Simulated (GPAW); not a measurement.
# Settings that the conductance of a Cu chain with one N atom in line needs

How do the numerical settings move the conductance of a Cu chain with one N atom in line?

Calculated with GPAW 26.7.0; GPAW LCAO, PAW setups; Landauer transmission from Green's functions with principal layers (ASE), zero bias.

## 1. Set-up

The cell holds 11 atoms: 10 Cu and 1 N. Its edges and angles: a = 9.000 Å, b = 9.000 Å, c = 24.115 Å, α = 90.0°, β = 90.0°, γ = 90.0°. Regions: left lead, 5 atoms (5 Cu); channel, 1 atom (1 N); right lead, 5 atoms (5 Cu). Vacuum lies along a and b. The structure is stacked along c, and the current runs across the ab planes.

## 2. Base settings

All settings start at ordinary values; they are then varied in turn, with meshes following the cell where its length changes.

run.py reads:

```python
import json
import numpy as np
from ase import Atoms
from ase.transport.calculators import TransportCalculator
from gpaw import GPAW, FermiDirac
from gpaw.lcao.tools import get_lcao_hamiltonian
from scipy.linalg import eigh

# The junction with lead layers at both ends, along the third cell vector
device = Atoms(
    ['Cu', 'Cu', 'Cu', 'Cu', 'Cu', 'N', 'Cu', 'Cu', 'Cu', 'Cu', 'Cu'],
    positions=[
        [4.50000, 4.50000, 1.15000],
        [4.50000, 4.50000, 3.45000],
        [4.50000, 4.50000, 5.75000],
        [4.50000, 4.50000, 8.05000],
        [4.50000, 4.50000, 10.35000],
        [4.50000, 4.50000, 12.05740],
        [4.50000, 4.50000, 13.76480],
        [4.50000, 4.50000, 16.06480],
        [4.50000, 4.50000, 18.36480],
        [4.50000, 4.50000, 20.66480],
        [4.50000, 4.50000, 22.96480]],
    cell=[[9.0, 0.0, 0.0], [0.0, 9.0, 0.0], [0.0, 0.0, 24.1148]],
    pbc=True)

# One principal layer of the lead: the first 3 atoms of the device
lead = Atoms(
    ['Cu', 'Cu', 'Cu'],
    positions=[
        [4.50000, 4.50000, 1.15000],
        [4.50000, 4.50000, 3.45000],
        [4.50000, 4.50000, 5.75000]],
    cell=[[9.0, 0.0, 0.0], [0.0, 9.0, 0.0], [0.0, 0.0, 6.9]],
    pbc=True)

settings = dict(mode='lcao', basis='szp(dzp)', xc='PBE', h=0.18,
                occupations=FermiDirac(0.1), maxiter=250,
                mixer=dict(beta=0.1, nmaxold=8, weight=100.0),
                convergence=dict(density=0.0001))
energies = np.arange(-2, 2 + 1e-9, 0.05)
eta = 0.0001
n1, n2 = 1, 1
# k and -k transmit alike, so half of the mesh across the current serves
mesh = [(i, j) for i in range(n1) for j in range(n2) if (i, j) <= (-i % n1, -j % n2)]
weights = np.array([1 if (i, j) == (-i % n1, -j % n2) else 2 for i, j in mesh]) / (n1 * n2)

# [... helper functions left out ...]
fermi_lead = ground_state(lead, (1, 1, 16), 'lead.txt')
fermi_device = ground_state(device, (1, 1, 3), 'device.txt')
# [... loop over the mesh left out, but for ...]
        # Shift the lead onto the potential of the device's first layer
        shift = ((H[:, 0, 0] - H0[:, 0, 0]) / S0[0, 0]).real.mean()
# [...]
kT = 8.617333e-5 * 300
bias = [0.1, 0.2, 0.5, 1.0, 1.5, 2.0]
# [... integrals and printing left out ...]
```

Command:

```bash
$ OMP_NUM_THREADS=1 OPENBLAS_NUM_THREADS=1 python run.py
```

What it wrote:

```text
basis functions: device 99, principal layer 27
Fermi level: lead -3.7196 eV, device -3.6966 eV; lead shifted by -0.0336 eV
largest coupling past the next layer 4.61e-05 eV, largest misfit of the first layer 0.067 eV
  E-E_F (eV)   T (one spin)  [channel counts left out]
    -2.000    2.0349e-06
    -1.950    1.0556e-04
    -1.900    2.1572e-04
    -1.850    1.7439e-04
    -1.800    7.1151e-06
    -1.750    1.1983e-03
    -1.700    1.4537e-02
    -1.650    1.1065e-01
    -1.600    1.0232e+00
    -1.550    4.6190e-01
    -1.500    2.8933e-01
    -1.450    2.3864e-01
    -1.400    2.1812e-01
    -1.350    2.1179e-01
    -1.300    2.1717e-01
    -1.250    3.4513e-01
[...]
1.650    1.5060e-01
     1.700    1.4891e-01
     1.750    1.4733e-01
     1.800    1.4586e-01
     1.850    1.4448e-01
     1.900    1.4319e-01
     1.950    1.4198e-01
     2.000    1.4084e-01
conductance at 300 K: 0.4024 G0 a cell; thermopower 10.61 uV/K
current from the zero-bias T(E) at 0.1 V: 3.131 uA
current from the zero-bias T(E) at 0.2 V: 6.3805 uA
current from the zero-bias T(E) at 0.5 V: 18.272 uA
current from the zero-bias T(E) at 1.0 V: 38.258 uA
current from the zero-bias T(E) at 1.5 V: 56.457 uA
current from the zero-bias T(E) at 2.0 V: 72.915 uA
```

It took 50 s on 1 thread of Arm Neoverse V2, shared host; peak memory 1.1 GiB.

Numbers from this step:

| Quantity | Value |
| --- | --- |
| conductance | 0.4024 G₀ |
| largest coupling past the next principal layer | 4.61e-5 eV |
| largest misfit of the first principal layer | 0.06725 eV |
| shift that aligns the lead | -0.03358 eV |
| basis functions of the junction | 99 |
| basis functions of a principal layer | 27 |
| transmission at the Fermi level (one spin) | 0.3995 |

One spin. Transmission, zone mean against energy, zero at the Fermi level:

energy (eV), transmission, zone mean and a bar:
```
    -2.00       0.00 
    -1.90       0.00 
    -1.80       0.00 
    -1.70       0.01 
    -1.60       1.02 ##############################
    -1.55       0.46 ##############
    -1.45       0.24 #######
    -1.35       0.21 ######
    -1.25       0.35 ##########
    -1.15       0.65 ###################
    -1.05       0.70 ####################
    -0.90       0.64 ###################
    -0.80       0.65 ###################
    -0.70       0.68 ####################
    -0.60       0.72 #####################
    -0.50       0.75 ######################
    -0.40       0.75 ######################
    -0.25       0.77 #######################
    -0.20       0.84 #########################
    -0.15       0.69 ####################
    -0.05       0.42 ############
     0.00       0.40 ############
     0.05       0.38 ###########
     0.15       0.34 ##########
     0.25       0.31 #########
     0.40       0.27 ########
     0.50       0.25 #######
     0.60       0.23 #######
     0.70       0.22 ######
     0.80       0.21 ######
     0.90       0.20 ######
     1.05       0.18 #####
     1.15       0.18 #####
     1.25       0.17 #####
     1.35       0.16 #####
     1.45       0.16 #####
     1.55       0.15 #####
     1.70       0.15 ####
     1.80       0.15 ####
     1.90       0.14 ####
     2.00       0.14 ####
```

Not self-consistent under bias; the bias window is split evenly. The current through one cell, from the zero-bias transmission by bias:

| bias (V) | current through one cell, from the zero-bias transmission (μA) |
| --- | --- |
| 0.100 | 3.13 |
| 0.200 | 6.38 |
| 0.500 | 18.3 |
| 1.000 | 38.3 |
| 1.500 | 56.5 |
| 2.000 | 72.9 |

Couplings past the next layer reach 4.6e-5 eV, small enough to drop; the matrix elements of the cell's first layer differ from the bulk lead's by up to 0.067 eV. That layer keeps its own values in the calculation, and only beyond it is the lead taken as perfect. The Fermi levels of lead and junction count from different zeros of potential, one for each periodic cell; with both set to zero, the small remaining shift is what aligns them. By hand: G = 0.4024 × 77.48 μS = 31.2 μS, a resistance of 32.1 kΩ; at 0.1 V a linear junction would pass 3.12 μA, and the integral over the bias window gives 3.13 μA.

## 3. Varying the k-points along the junction cell: kz = 1

The junction cell repeats along the current in the SCF; more points there keep its states from feeling the period.

run.py: that of step 2 with these lines changed.

```diff
@@ -49,3 +49,3 @@
 fermi_lead = ground_state(lead, (1, 1, 16), 'lead.txt')
-fermi_device = ground_state(device, (1, 1, 3), 'device.txt')
+fermi_device = ground_state(device, (1, 1, 1), 'device.txt')
 # [... loop over the mesh left out, but for ...]
```

What it wrote:

```text
basis functions: device 99, principal layer 27
Fermi level: lead -3.7196 eV, device -3.5635 eV; lead shifted by -0.1499 eV
largest coupling past the next layer 4.61e-05 eV, largest misfit of the first layer 0.168 eV
  E-E_F (eV)   T (one spin)  [channel counts left out]
    -2.000    2.0098e-04
    -1.950    2.2966e-04
    -1.900    7.3288e-05
    -1.850    1.0807e-04
    -1.800    2.6377e-03
    -1.750    2.1271e-02
    -1.700    1.7690e-01
    -1.650    1.0471e+00
    -1.600    5.4670e-01
    -1.550    3.3555e-01
    -1.500    2.4780e-01
    -1.450    2.0986e-01
    -1.400    2.1563e-01
    -1.350    2.6641e-01
    -1.300    3.7293e-01
    -1.250    5.8281e-01
[...]
1.650    1.4944e-01
     1.700    1.4785e-01
     1.750    1.4636e-01
     1.800    1.4496e-01
     1.850    1.4364e-01
     1.900    1.4239e-01
     1.950    1.4122e-01
     2.000    1.4012e-01
conductance at 300 K: 0.36678 G0 a cell; thermopower 8.02 uV/K
current from the zero-bias T(E) at 0.1 V: 2.8443 uA
current from the zero-bias T(E) at 0.2 V: 5.7034 uA
current from the zero-bias T(E) at 0.5 V: 14.529 uA
current from the zero-bias T(E) at 1.0 V: 31.596 uA
current from the zero-bias T(E) at 1.5 V: 50.343 uA
current from the zero-bias T(E) at 2.0 V: 67.717 uA
```

It took 46 s on 1 thread; peak memory 1.1 GiB.

Numbers from this step:

```
conductance                                 : 0.3668 G₀
thermopower                                 : 8.020 μV/K
largest misfit of the first principal layer : 0.1681 eV
shift that aligns the lead                  : -0.1499 eV
transmission at the Fermi level (one spin)  : 0.3658
```

One spin. Table of transmission, zone mean by energy, zero at the Fermi level:

energy (eV), transmission, zone mean and a bar:
```
   -2.000       0.00 
   -1.800       0.00 
   -1.650       1.05 ##############################
   -1.600       0.55 ################
   -1.400       0.22 ######
   -1.200       0.78 ######################
   -1.000       0.62 ##################
   -0.800       0.75 ######################
   -0.700       0.78 ######################
   -0.600       0.75 ######################
   -0.400       0.65 ###################
   -0.200       0.46 #############
    0.000       0.37 ##########
    0.200       0.30 #########
    0.400       0.26 #######
    0.600       0.22 ######
    0.800       0.20 ######
    1.000       0.18 #####
    1.200       0.17 #####
    1.400       0.16 #####
    1.600       0.15 ####
    1.800       0.14 ####
    2.000       0.14 ####
```

Not self-consistent under bias; the bias window is split evenly. Table of current through one cell, from the zero-bias transmission by bias:

| bias (V) | current through one cell, from the zero-bias transmission (μA) |
| --- | --- |
| 0.100 | 2.84 |
| 0.200 | 5.70 |
| 0.500 | 14.5 |
| 1.000 | 31.6 |
| 1.500 | 50.3 |
| 2.000 | 67.7 |

The conductance, 0.367 G₀, lies 8.9 % below that of the base run.

## 4. Varying the k-points along the junction cell: kz = 2

run.py: that of step 3 with these lines changed.

```diff
@@ -49,3 +49,3 @@
 fermi_lead = ground_state(lead, (1, 1, 16), 'lead.txt')
-fermi_device = ground_state(device, (1, 1, 1), 'device.txt')
+fermi_device = ground_state(device, (1, 1, 2), 'device.txt')
 # [... loop over the mesh left out, but for ...]
```

What it wrote:

```text
basis functions: device 99, principal layer 27
Fermi level: lead -3.7196 eV, device -3.7221 eV; lead shifted by -0.0118 eV
largest coupling past the next layer 4.61e-05 eV, largest misfit of the first layer 0.067 eV
  E-E_F (eV)   T (one spin)  [channel counts left out]
    -2.000    3.7627e-06
    -1.950    6.3522e-05
    -1.900    1.8983e-04
    -1.850    2.0427e-04
    -1.800    4.8002e-05
    -1.750    2.0551e-04
    -1.700    1.1980e-02
    -1.650    7.2696e-02
    -1.600    7.4087e-01
    -1.550    5.2357e-01
    -1.500    2.9642e-01
    -1.450    2.4411e-01
    -1.400    2.2276e-01
    -1.350    2.1308e-01
    -1.300    2.1346e-01
    -1.250    3.1812e-01
[...]
1.650    1.5047e-01
     1.700    1.4878e-01
     1.750    1.4719e-01
     1.800    1.4571e-01
     1.850    1.4433e-01
     1.900    1.4303e-01
     1.950    1.4182e-01
     2.000    1.4069e-01
conductance at 300 K: 0.40684 G0 a cell; thermopower 10.23 uV/K
current from the zero-bias T(E) at 0.1 V: 3.1637 uA
current from the zero-bias T(E) at 0.2 V: 6.4292 uA
current from the zero-bias T(E) at 0.5 V: 18.086 uA
current from the zero-bias T(E) at 1.0 V: 38.337 uA
current from the zero-bias T(E) at 1.5 V: 56.32 uA
current from the zero-bias T(E) at 2.0 V: 72.746 uA
```

Elapsed: 41 s, on 1 thread; peak memory 1.1 GiB.

This step gave:

```yaml
conductance: 0.4068 G₀
largest_misfit_of_the_first_principal_layer: 0.06703 eV
shift_that_aligns_the_lead: -0.01182 eV
transmission_at_the_fermi_level_one_spin: 0.4043
```

One spin. Table of transmission, zone mean by energy, zero at the Fermi level:

| energy (eV) | transmission, zone mean |
| --- | --- |
| -2.00 | 3.8e-6 |
| -1.85 | 2.0e-4 |
| -1.70 | 0.0120 |
| -1.60 | 0.741 |
| -1.45 | 0.244 |
| -1.30 | 0.213 |
| -1.15 | 0.612 |
| -1.05 | 0.700 |
| -0.90 | 0.640 |
| -0.75 | 0.643 |
| -0.60 | 0.706 |
| -0.50 | 0.751 |
| -0.35 | 0.770 |
| -0.20 | 0.770 |
| -0.05 | 0.428 |
| 0.00 | 0.404 |
| 0.05 | 0.382 |
| 0.20 | 0.327 |
| 0.35 | 0.286 |
| 0.50 | 0.253 |
| 0.60 | 0.236 |
| 0.75 | 0.214 |
| 0.90 | 0.197 |
| 1.05 | 0.183 |
| 1.15 | 0.176 |
| 1.30 | 0.166 |
| 1.45 | 0.159 |
| 1.60 | 0.152 |
| 1.70 | 0.149 |
| 1.85 | 0.144 |
| 2.00 | 0.141 |

Not self-consistent under bias; the bias window is split evenly. Current through one cell, from the zero-bias transmission against bias:

| bias (V) | current through one cell, from the zero-bias transmission (μA) |
| --- | --- |
| 0.100 | 3.16 |
| 0.200 | 6.43 |
| 0.500 | 18.1 |
| 1.000 | 38.3 |
| 1.500 | 56.3 |
| 2.000 | 72.7 |

The conductance, 0.407 G₀, lies 1.1 % above that of the base run.

## 5. K-points along the junction cell: kz = 6

run.py: that of step 4 with these lines changed.

```diff
@@ -49,3 +49,3 @@
 fermi_lead = ground_state(lead, (1, 1, 16), 'lead.txt')
-fermi_device = ground_state(device, (1, 1, 2), 'device.txt')
+fermi_device = ground_state(device, (1, 1, 6), 'device.txt')
 # [... loop over the mesh left out, but for ...]
```

What it wrote:

```text
basis functions: device 99, principal layer 27
Fermi level: lead -3.7196 eV, device -3.6986 eV; lead shifted by -0.0316 eV
largest coupling past the next layer 4.61e-05 eV, largest misfit of the first layer 0.067 eV
  E-E_F (eV)   T (one spin)  [channel counts left out]
    -2.000    1.3790e-06
    -1.950    1.0222e-04
    -1.900    2.1422e-04
[...]
1.950    1.4193e-01
     2.000    1.4080e-01
conductance at 300 K: 0.40235 G0 a cell; thermopower 10.79 uV/K
current from the zero-bias T(E) at 0.1 V: 3.1315 uA
current from the zero-bias T(E) at 0.2 V: 6.3897 uA
current from the zero-bias T(E) at 0.5 V: 18.293 uA
current from the zero-bias T(E) at 1.0 V: 38.234 uA
current from the zero-bias T(E) at 1.5 V: 56.414 uA
current from the zero-bias T(E) at 2.0 V: 72.875 uA
```

It took 59 s on 1 thread; peak memory 1.1 GiB.

One spin. Transmission, zone mean against energy, zero at the Fermi level:

energy (eV), transmission, zone mean and a bar:
```
    -2.00       0.00 
    -1.85       0.00 
    -1.70       0.01 
    -1.60       1.01 ##############################
    -1.45       0.24 #######
    -1.30       0.22 ######
    -1.15       0.65 ###################
    -1.05       0.70 #####################
    -0.90       0.64 ###################
    -0.75       0.66 ####################
    -0.60       0.72 #####################
    -0.50       0.75 ######################
    -0.35       0.75 ######################
    -0.20       0.83 #########################
    -0.05       0.42 #############
     0.00       0.40 ############
     0.05       0.38 ###########
     0.20       0.32 ##########
     0.35       0.28 ########
     0.50       0.25 #######
     0.60       0.23 #######
     0.75       0.21 ######
     0.90       0.20 ######
     1.05       0.18 #####
     1.15       0.18 #####
     1.30       0.17 #####
     1.45       0.16 #####
     1.60       0.15 #####
     1.70       0.15 ####
     1.85       0.14 ####
     2.00       0.14 ####
```

The conductance equals that of the base run to 0.2 %.

## 6. Convergence in the k-points along the junction cell

The runs and the base run on one axis.

This step: convergence of the conductance (GPAW 26.7.0).

Conductance against k-points along the junction cell:

| k-points along the junction cell | conductance (G₀) |
| --- | --- |
| 1.00 | 0.367 |
| 2.00 | 0.407 |
| 3.00 | 0.402 |
| 6.00 | 0.402 |

## 7. Varying the broadening: eta = 1e-06

The broadening keeps the Green's functions finite; too large a value absorbs electrons where channels are open and leaks them where none are.

This step: GPAW LCAO, PAW setups; Landauer transmission from Green's functions with principal layers (ASE), zero bias (GPAW 26.7.0).

run.py: that of step 5 with these lines changed.

```diff
@@ -41,3 +41,3 @@
 energies = np.arange(-2, 2 + 1e-9, 0.05)
-eta = 0.0001
+eta = 1e-06
 n1, n2 = 1, 1
@@ -49,3 +49,3 @@
 fermi_lead = ground_state(lead, (1, 1, 16), 'lead.txt')
-fermi_device = ground_state(device, (1, 1, 6), 'device.txt')
+fermi_device = ground_state(device, (1, 1, 3), 'device.txt')
 # [... loop over the mesh left out, but for ...]
```

What it wrote:

```text
basis functions: device 99, principal layer 27
Fermi level: lead -3.7196 eV, device -3.6966 eV; lead shifted by -0.0336 eV
largest coupling past the next layer 4.61e-05 eV, largest misfit of the first layer 0.067 eV
  E-E_F (eV)   T (one spin)  [channel counts left out]
    -2.000    2.0364e-06
    -1.950    1.0566e-04
    -1.900    2.1593e-04
    -1.850    1.7457e-04
    -1.800    7.1211e-06
    -1.750    1.2036e-03
    -1.700    1.4582e-02
    -1.650    1.1101e-01
    -1.600    1.0321e+00
    -1.550    4.6325e-01
    -1.500    2.9000e-01
    -1.450    2.3914e-01
    -1.400    2.1855e-01
    -1.350    2.1218e-01
    -1.300    2.1747e-01
    -1.250    3.4602e-01
[...]
1.650    1.5067e-01
     1.700    1.4898e-01
     1.750    1.4741e-01
     1.800    1.4593e-01
     1.850    1.4455e-01
     1.900    1.4325e-01
     1.950    1.4204e-01
     2.000    1.4091e-01
conductance at 300 K: 0.40283 G0 a cell; thermopower 10.67 uV/K
current from the zero-bias T(E) at 0.1 V: 3.1346 uA
current from the zero-bias T(E) at 0.2 V: 6.3901 uA
current from the zero-bias T(E) at 0.5 V: 18.321 uA
current from the zero-bias T(E) at 1.0 V: 38.342 uA
current from the zero-bias T(E) at 1.5 V: 56.576 uA
current from the zero-bias T(E) at 2.0 V: 73.067 uA
```

Run time: 50 s. Hardware: 1 thread; peak memory 1.1 GiB.

This step gave:

```yaml
conductance: 0.4028 G₀
largest_misfit_of_the_first_principal_layer: 0.06725 eV
shift_that_aligns_the_lead: -0.03358 eV
transmission_at_the_fermi_level_one_spin: 0.3999
```

One spin. Transmission, zone mean against energy, zero at the Fermi level:

| energy (eV) | transmission, zone mean |
| --- | --- |
| -2.000 | 2.0e-6 |
| -1.800 | 7.1e-6 |
| -1.600 | 1.03 |
| -1.400 | 0.219 |
| -1.200 | 0.517 |
| -1.000 | 0.672 |
| -0.800 | 0.648 |
| -0.600 | 0.722 |
| -0.400 | 0.752 |
| -0.200 | 0.845 |
| 0.000 | 0.400 |
| 0.200 | 0.324 |
| 0.400 | 0.272 |
| 0.600 | 0.235 |
| 0.800 | 0.208 |
| 1.000 | 0.187 |
| 1.200 | 0.172 |
| 1.400 | 0.161 |
| 1.600 | 0.152 |
| 1.800 | 0.146 |
| 2.000 | 0.141 |

Not self-consistent under bias; the bias window is split evenly. Table of current through one cell, from the zero-bias transmission by bias:

| bias (V) | current through one cell, from the zero-bias transmission (μA) |
| --- | --- |
| 0.100 | 3.13 |
| 0.200 | 6.39 |
| 0.500 | 18.3 |
| 1.000 | 38.3 |
| 1.500 | 56.6 |
| 2.000 | 73.1 |

The conductance equals that of the base run to 0.2 %.

(Continued in part 2 of 3.)

[Logs are printed without paths, hosts, clocks, repeated set-up lines and the standing remarks that a program may print on its own settings, such as how far it seeks lower states.]

[Hosts, paths, dates, database ids (printed as entryN), source tags and the programs' standing remarks are cut or masked in the printed files.]
